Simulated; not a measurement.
# Simulated STM of Fe(100)-(2x1)-In, bridge site, part 2 of 3

Aim: Tersoff-Hamann images and vacuum spectra of Fe(100)-(2x1)-In, bridge site.

Plane-wave DFT, PBE, built-in PAW (the session's first sound run).

So far, work function, upper face (eV): step 2 (relaxing the slab) 4.07; step 3 (images and spectra) 4.07.

## (4) Another functional: hamiltonian.xc = "lda"

This step: plane-wave DFT, LDA, built-in PAW; Tersoff-Hamann images, but for the change named below.

The geometry is kept and the functional is LDA; other changes against the main runs: but for the change named below files.

input.yaml reads:

```yaml
crystal:
  lattice:
    - [5.74, 0.0, 0.0]
    - [0.0, 2.87, 0.0]
    - [0.0, 0.0, 25.1376402983]
  atoms:
    - { symbol: Fe, position: [0.0, 0.0, 0.3381383415], spin: 2.5 }
    - { symbol: Fe, position: [0.5, 0.0, 0.3381383415], spin: 2.5 }
    - { symbol: Fe, position: [0.25, 0.5, 0.3952240498], spin: 2.5 }
    - { symbol: Fe, position: [0.75, 0.5, 0.3952240498], spin: 2.5 }
    - { symbol: Fe, position: [0.0028358777, 0.0, 0.4517294046], spin: 2.5 }
    - { symbol: Fe, position: [0.4971641223, 0.0, 0.4517294046], spin: 2.5 }
    - { symbol: Fe, position: [0.25, 0.5, 0.5098855691], spin: 2.5 }
    - { symbol: Fe, position: [0.75, 0.5, 0.5069653902], spin: 2.5 }
    - { symbol: Fe, position: [-0.014488081, 0.0, 0.5622638395], spin: 2.5 }
    - { symbol: Fe, position: [0.514488081, 0.0, 0.5622638395], spin: 2.5 }
    - { symbol: In, position: [0.25, 0.0, 0.6547015532] }
magnetization:
  spin_polarized: true
kpoints:
  mp_grid: { grid: [10, 20, 1] }
hamiltonian:
  xc: lda
scf:
  occupations: { method: fermi_dirac, width: 0.05 }
  convergence: { dr2_threshold: 1.0e-09 }
  n_extra_bands: 23
efield:
  axis: 3
  dipole_correction: true
  ramp_position: 0.97
  ramp_width: 0.06
output:
  band_densities: [{ e_range: [-0.4, 0] }, { e_range: [0, 0.4] }]
  write_potential: true
  write_density: true
  volumetric_format: npy
```

The run is started by

```
$ dft run input.yaml --threads 4 --pin off --max-ram 12288MiB --backend cpu --events-out ev --progress --plain --runs-dir out
```

Wall time 20 min (4 threads of Arm Neoverse V1, shared host); peak memory 5.5 GiB.

This step gave:

```
energy at zero smearing        : -49649.0789 eV
total moment                   : 25.12 μB
work function, upper face      : 4.358 eV
work function, lower face      : 4.197 eV
dipole along the normal        : -0.01469 e·Å
decay constant at -0.4 V       : 1.146 Å⁻¹
decay constant at +0.4 V       : 1.115 Å⁻¹
step between the vacuum levels : 0.1613 eV
```

Tip height over the top atom over a1 and a2. Constant current at the density 1.284e-04 e/Å^3, sample bias -0.4 V.

Ten even steps from '0' (2.02 Å) to '9' (3.31 Å):
```
78999999987642101246
78999999987642101246
78999999987642101246
78899999887642101246
78899999887542000245
78899999887542000245
78899999887542000245
78899999887542000245
78899999887542000245
78899999887542000245
78899999887542000245
78899999887542000245
78899999887542000245
78899999887542000245
78899999887542000245
78899999887642101246
78999999987642101246
78999999987642101246
78999999987642101246
78999999987642101246
```
Columns: a1 from 0 to 0.95; rows upwards: a2 from 0 to 0.95.

Tip height over the top atom over a1 and a2. Constant current at the density 1.029e-04 e/Å^3, sample bias -0.4 V, tip polarisation 0.4 along the up spin.

Values in Å, 12 rows by 16 columns, each cell a mean:
```
3.00 3.13 3.23 3.28 3.30 3.28 3.21 3.11 2.94 2.74 2.50 2.26 2.16 2.30 2.54 2.78
2.99 3.12 3.22 3.28 3.30 3.27 3.21 3.11 2.93 2.73 2.49 2.26 2.15 2.29 2.54 2.77
2.98 3.11 3.21 3.27 3.29 3.26 3.20 3.09 2.92 2.72 2.48 2.24 2.14 2.28 2.52 2.76
2.96 3.10 3.20 3.25 3.27 3.25 3.18 3.08 2.91 2.70 2.46 2.22 2.12 2.26 2.51 2.74
2.95 3.09 3.19 3.25 3.26 3.24 3.17 3.07 2.90 2.69 2.45 2.21 2.11 2.25 2.49 2.73
2.95 3.09 3.18 3.24 3.26 3.23 3.17 3.07 2.89 2.69 2.45 2.21 2.10 2.24 2.49 2.73
2.95 3.09 3.19 3.24 3.26 3.23 3.17 3.07 2.89 2.69 2.45 2.21 2.10 2.25 2.49 2.73
2.96 3.10 3.19 3.25 3.27 3.24 3.18 3.08 2.90 2.70 2.46 2.22 2.11 2.26 2.50 2.74
2.97 3.11 3.20 3.26 3.28 3.25 3.19 3.09 2.91 2.71 2.47 2.23 2.13 2.27 2.51 2.75
2.98 3.12 3.22 3.27 3.29 3.27 3.20 3.10 2.93 2.73 2.49 2.25 2.14 2.29 2.53 2.77
2.99 3.13 3.22 3.28 3.30 3.27 3.21 3.11 2.94 2.74 2.50 2.26 2.16 2.30 2.54 2.77
3.00 3.13 3.23 3.29 3.30 3.28 3.22 3.11 2.94 2.74 2.50 2.27 2.16 2.31 2.55 2.78
```
Columns: a1 from 0 to 0.95; rows upwards: a2 from 0 to 0.95.

Tip height over the top atom over a1 and a2. Constant current at the density 1.426e-04 e/Å^3, sample bias +0.4 V.

Ten even steps from '_' (2.15 Å) to '@' (3.29 Å):
```
##%%@@@@@@@@@@@@@@%%##++==::..__..::==++
##%%@@@@@@@@@@@@@@%%##++==::..__..::==++
##%%%%@@@@@@@@@@%%%%##++==::..__..::==++
##%%%%@@@@@@@@@@%%%%##++==::..__..::==++
##%%%%@@@@@@@@@@%%%%##++==::______::==++
##%%%%@@@@@@@@@@%%%%##++==::______::==++
**##%%@@@@@@@@@@%%##**++==::______::==++
**##%%@@@@@@@@@@%%##**++==::______::==++
**##%%@@@@@@@@@@%%##**++==::______::==++
**##%%@@@@@@@@@@%%##**++==::______::==++
**##%%@@@@@@@@@@%%##**++==::______::==++
**##%%@@@@@@@@@@%%##**++==::______::==++
**##%%@@@@@@@@@@%%##**++==::______::==++
##%%%%@@@@@@@@@@%%%%##++==::______::==++
##%%%%@@@@@@@@@@%%%%##++==::______::==++
##%%%%@@@@@@@@@@%%%%##++==::..__..::==++
##%%%%@@@@@@@@@@%%%%##++==::..__..::==++
##%%@@@@@@@@@@@@@@%%##++==::..__..::==++
##%%@@@@@@@@@@@@@@%%##++==::..__..::==++
##%%@@@@@@@@@@@@@@%%##++==::..__..::==++
```
Columns: a1 from 0 to 0.95; rows upwards: a2 from 0 to 0.95.

Tip height over the top atom over a1 and a2. Constant current at the density 1.389e-04 e/Å^3, sample bias +0.4 V, tip polarisation 0.4 along the up spin.

Ten even steps from '_' (2.22 Å) to '@' (3.28 Å):
```
##%%@@@@@@@@@@@@@@%%##++==::..__..::==++
##%%%%@@@@@@@@@@%%%%##++==::..__..::==++
##%%%%@@@@@@@@@@%%%%##++==::______::==++
##%%%%@@@@@@@@@@%%%%##++==::______::==++
**%%%%@@@@@@@@@@%%%%**++==::______::==++
**##%%@@@@@@@@@@%%##**++==::______::==++
**##%%@@@@@@@@@@%%##**++==::______::==++
**##%%@@@@@@@@@@%%##**++--::______::--++
**##%%@@@@@@@@@@%%##**++--::______::--++
**##%%@@@@@@@@@@%%##**++--::______::--++
**##%%@@@@@@@@@@%%##**++--::______::--++
**##%%@@@@@@@@@@%%##**++--::______::--++
**##%%@@@@@@@@@@%%##**++==::______::==++
**##%%@@@@@@@@@@%%##**++==::______::==++
**%%%%@@@@@@@@@@%%%%**++==::______::==++
##%%%%@@@@@@@@@@%%%%##++==::______::==++
##%%%%@@@@@@@@@@%%%%##++==::______::==++
##%%%%@@@@@@@@@@%%%%##++==::..__..::==++
##%%@@@@@@@@@@@@@@%%##++==::..__..::==++
##%%@@@@@@@@@@@@@@%%##++==::..__..::==++
```
Columns: a1 from 0 to 0.95; rows upwards: a2 from 0 to 0.95.

Site moment by atom:

```
atom  site moment (μB)
 Fe1              2.91
 Fe2              2.91
 Fe3              2.28
 Fe4              2.31
 Fe5              2.37
 Fe6              2.37
 Fe7              2.26
 Fe8              2.14
 Fe9              2.60
Fe10              2.60
In11             -0.03
```

The work function comes to 4.36 eV, +0.29 eV from the first level.

## (5) Another functional: hamiltonian.xc = "r2scan"

This step: plane-wave DFT, r2SCAN, built-in PAW; Tersoff-Hamann images, but for the change named below.

The geometry is kept and the functional is r2SCAN; other changes against the main runs: but for the change named below files and cutoff 420 → 500.

input.yaml, as its differences from that of step 4:

```diff
@@ -22,3 +22,3 @@
 hamiltonian:
-  xc: lda
+  xc: r2scan
 scf:
```

Elapsed: 33 min, on 4 threads; peak memory 7.7 GiB; 2.1 h of CPU time.

This step gave:

```
energy at zero smearing        : -50465.7693 eV
total moment                   : 28.35 μB
work function, upper face      : 4.177 eV
work function, lower face      : 3.724 eV
dipole along the normal        : -0.04119 e·Å
decay constant at -0.4 V       : 1.131 Å⁻¹
decay constant at +0.4 V       : 1.116 Å⁻¹
step between the vacuum levels : 0.4525 eV
```

Tip height over the top atom over a1 and a2. Constant current at the density 1.111e-04 e/Å^3, sample bias -0.4 V.

Values in Å, 12 rows by 16 columns, each cell a mean:
```
3.00 3.12 3.22 3.27 3.28 3.25 3.18 3.06 2.92 2.69 2.47 2.26 2.24 2.42 2.67 2.86
3.00 3.12 3.22 3.27 3.28 3.25 3.18 3.06 2.91 2.69 2.46 2.26 2.24 2.41 2.66 2.86
2.99 3.11 3.21 3.26 3.27 3.24 3.18 3.05 2.91 2.68 2.45 2.25 2.23 2.40 2.66 2.85
2.98 3.11 3.21 3.26 3.27 3.24 3.17 3.05 2.90 2.67 2.44 2.24 2.22 2.39 2.65 2.85
2.98 3.10 3.20 3.25 3.26 3.23 3.17 3.04 2.89 2.66 2.43 2.23 2.21 2.38 2.64 2.84
2.98 3.10 3.20 3.25 3.26 3.23 3.16 3.04 2.89 2.66 2.43 2.22 2.20 2.38 2.64 2.84
2.98 3.10 3.20 3.25 3.26 3.23 3.17 3.04 2.89 2.66 2.43 2.22 2.20 2.38 2.64 2.84
2.98 3.11 3.21 3.26 3.27 3.24 3.17 3.04 2.89 2.67 2.44 2.23 2.21 2.39 2.64 2.84
2.99 3.11 3.21 3.26 3.27 3.24 3.17 3.05 2.90 2.67 2.45 2.24 2.22 2.40 2.65 2.85
2.99 3.12 3.22 3.27 3.28 3.25 3.18 3.05 2.91 2.68 2.46 2.25 2.23 2.41 2.66 2.86
3.00 3.12 3.22 3.27 3.28 3.25 3.18 3.06 2.91 2.69 2.46 2.26 2.24 2.41 2.67 2.86
3.00 3.12 3.22 3.27 3.28 3.25 3.19 3.06 2.92 2.69 2.47 2.27 2.24 2.42 2.67 2.86
```
Columns: a1 from 0 to 0.978; rows upwards: a2 from 0 to 0.958.

Tip height over the top atom over a1 and a2. Constant current at the density 1.169e-04 e/Å^3, sample bias -0.4 V, tip polarisation 0.4 along the up spin.

Ten even steps from '0' (2.17 Å) to '9' (3.29 Å):
```
78899999988764310002356
78899999988764310002356
78899999988764310002356
78899999988764310002356
77899999988764310002356
67899999988764310002356
67899999988764310002356
67899999988764310002356
67899999988764310002356
67899999988764310002356
67899999988764310001356
67899999988754310001356
67899999988764310001356
67899999988764310002356
67899999988764310002356
67899999988764310002356
67899999988764310002356
67899999988764310002356
77899999988764310002356
78899999988764310002356
78899999988764310002356
78899999988764310002356
78899999988764310002356
78899999988764310002356
```
Columns: a1 from 0 to 0.978; rows upwards: a2 from 0 to 0.958.

Tip height over the top atom over a1 and a2. Constant current at the density 1.894e-04 e/Å^3, sample bias +0.4 V.

Values in Å, 12 rows by 16 columns, each cell a mean:
```
2.99 3.14 3.25 3.31 3.32 3.28 3.21 3.06 2.89 2.60 2.30 1.98 1.94 2.22 2.58 2.82
2.98 3.13 3.24 3.30 3.31 3.28 3.20 3.06 2.88 2.60 2.29 1.97 1.93 2.21 2.57 2.82
2.97 3.12 3.24 3.29 3.31 3.27 3.19 3.05 2.87 2.59 2.27 1.95 1.92 2.20 2.56 2.81
2.97 3.11 3.23 3.29 3.30 3.26 3.19 3.04 2.86 2.57 2.26 1.94 1.90 2.18 2.54 2.80
2.96 3.11 3.22 3.28 3.29 3.25 3.18 3.03 2.85 2.56 2.25 1.92 1.89 2.17 2.53 2.79
2.95 3.10 3.22 3.27 3.29 3.25 3.17 3.03 2.85 2.56 2.24 1.91 1.88 2.16 2.53 2.78
2.95 3.10 3.22 3.28 3.29 3.25 3.18 3.03 2.85 2.56 2.24 1.92 1.88 2.17 2.53 2.79
2.96 3.11 3.22 3.28 3.29 3.26 3.18 3.03 2.86 2.57 2.25 1.93 1.89 2.17 2.54 2.79
2.97 3.12 3.23 3.29 3.30 3.27 3.19 3.04 2.87 2.58 2.27 1.94 1.91 2.19 2.55 2.80
2.98 3.13 3.24 3.30 3.31 3.27 3.20 3.05 2.88 2.59 2.28 1.96 1.93 2.20 2.56 2.81
2.99 3.13 3.25 3.30 3.32 3.28 3.21 3.06 2.89 2.60 2.29 1.97 1.94 2.22 2.57 2.82
2.99 3.14 3.25 3.31 3.32 3.28 3.21 3.06 2.89 2.61 2.30 1.98 1.95 2.22 2.58 2.83
```
Columns: a1 from 0 to 0.978; rows upwards: a2 from 0 to 0.958.

Tip height over the top atom over a1 and a2. Constant current at the density 1.653e-04 e/Å^3, sample bias +0.4 V, tip polarisation 0.4 along the up spin.

Ten even steps from '0' (1.92 Å) to '9' (3.32 Å):
```
78899999998765320012456
78899999998765320012456
78899999998765320012456
78899999998765320012456
78899999998765320012456
78899999988765320012456
78899999988765320002456
78899999988765320002456
78899999988765310002456
78899999988765310002456
78899999988765310002356
78899999988765310002356
78899999988765310002356
78899999988765310002456
78899999988765310002456
78899999988765320002456
78899999988765320002456
78899999988765320012456
78899999998765320012456
78899999998765320012456
78899999998765320012456
78899999998765320012456
78899999998765320012456
78899999998765320012456
```
Columns: a1 from 0 to 0.978; rows upwards: a2 from 0 to 0.958.

Site moment by atom:

```
atom  site moment (μB)
 Fe1              3.23
 Fe2              3.23
 Fe3              2.74
 Fe4              2.76
 Fe5              2.82
 Fe6              2.82
 Fe7              2.75
 Fe8              2.68
 Fe9              3.07
Fe10              3.07
In11             -0.02
```

The work function comes to 4.18 eV, +0.11 eV from the first level.

## (6) Varying the input

This step: plane-wave DFT, PBE, built-in PAW; Tersoff-Hamann images.

A run with a changed input: it repeats the earlier run that gave the images with kpoints.mp_grid.grid from [10, 20, 1] to [3, 5, 1]; its output block differs too.

input.yaml, as its differences from that of step 5:

```diff
@@ -20,5 +20,5 @@
 kpoints:
-  mp_grid: { grid: [10, 20, 1] }
+  mp_grid: { grid: [3, 5, 1] }
 hamiltonian:
-  xc: r2scan
+  xc: pbe
 scf:
```

It took 65 s on 4 threads; peak memory 1.5 GiB; 4.2 min of CPU time.

```
                                                   quantity  this run  earlier run  difference
                             work function, upper face (eV)     4.071        4.068      0.0028
                             work function, lower face (eV)     3.824        3.805       0.019
                              dipole along the normal (e·Å)  -0.02246     -0.02398      0.0015
                                          total moment (μB)     25.71        25.88       -0.17
                             decay constant at -0.4 V (Å⁻¹)     1.074        1.093      -0.018
               corrugation at -0.4 V, setpoint from 3 Å (Å)     1.714        1.259        0.46
corrugation at -0.4 V, setpoint from 3 Å, polarised tip (Å)     1.526        1.180        0.35
                             decay constant at +0.4 V (Å⁻¹)     1.102        1.069       0.034
               corrugation at +0.4 V, setpoint from 3 Å (Å)     1.273        1.250       0.023
```

What moves beyond 0.01 in its unit (for the dipole 0.5 % and 5e-5 e·Å, for corrugations under 0.1 Å a tenth of their size): corrugation at -0.4 V, setpoint from 3 Å (+0.455 Å), corrugation at -0.4 V, setpoint from 3 Å, polarised tip (+0.346 Å), dipole along the normal (+0.00152 e·Å), total moment (-0.173 μB) and decay constant at +0.4 V (+0.0338 Å⁻¹), among others.

The change shows in the results, which are not taken further.

## (7) The same run with other settings: crystal.symmetry = {"detect": false}

Another changed input: it repeats the earlier run that gave the images with crystal.symmetry to detect: false; its output block differs too.

input.yaml, as its differences from that of step 6:

```diff
@@ -17,2 +17,3 @@
     - { symbol: In, position: [0.25, 0.0, 0.6547015532] }
+  symmetry: { detect: false }
 magnetization:
@@ -20,3 +21,3 @@
 kpoints:
-  mp_grid: { grid: [3, 5, 1] }
+  mp_grid: { grid: [10, 20, 1] }
 hamiltonian:
```

Run time: 18 min. Hardware: 4 threads; peak memory 8 GiB; 73 min of CPU time.

Numbers from this step:

- energy at zero smearing: -50397.5324 eV
- total moment: 25.88 μB
- work function, upper face: 4.068 eV
- work function, lower face: 3.805 eV
- dipole along the normal: -0.02398 e·Å
- decay constant at -0.4 V: 1.093 Å⁻¹
- decay constant at +0.4 V: 1.069 Å⁻¹
- step between the vacuum levels: 0.2634 eV

(Part 2 of 3 ends here.)

[Logs are printed without paths, hosts, clocks, repeated set-up lines and the standing remarks that a program may print on its own settings, such as how far it seeks lower states.]

[Hosts, paths, dates, database ids (printed as entryN), source tags and the programs' standing remarks are cut or masked in the printed files.]
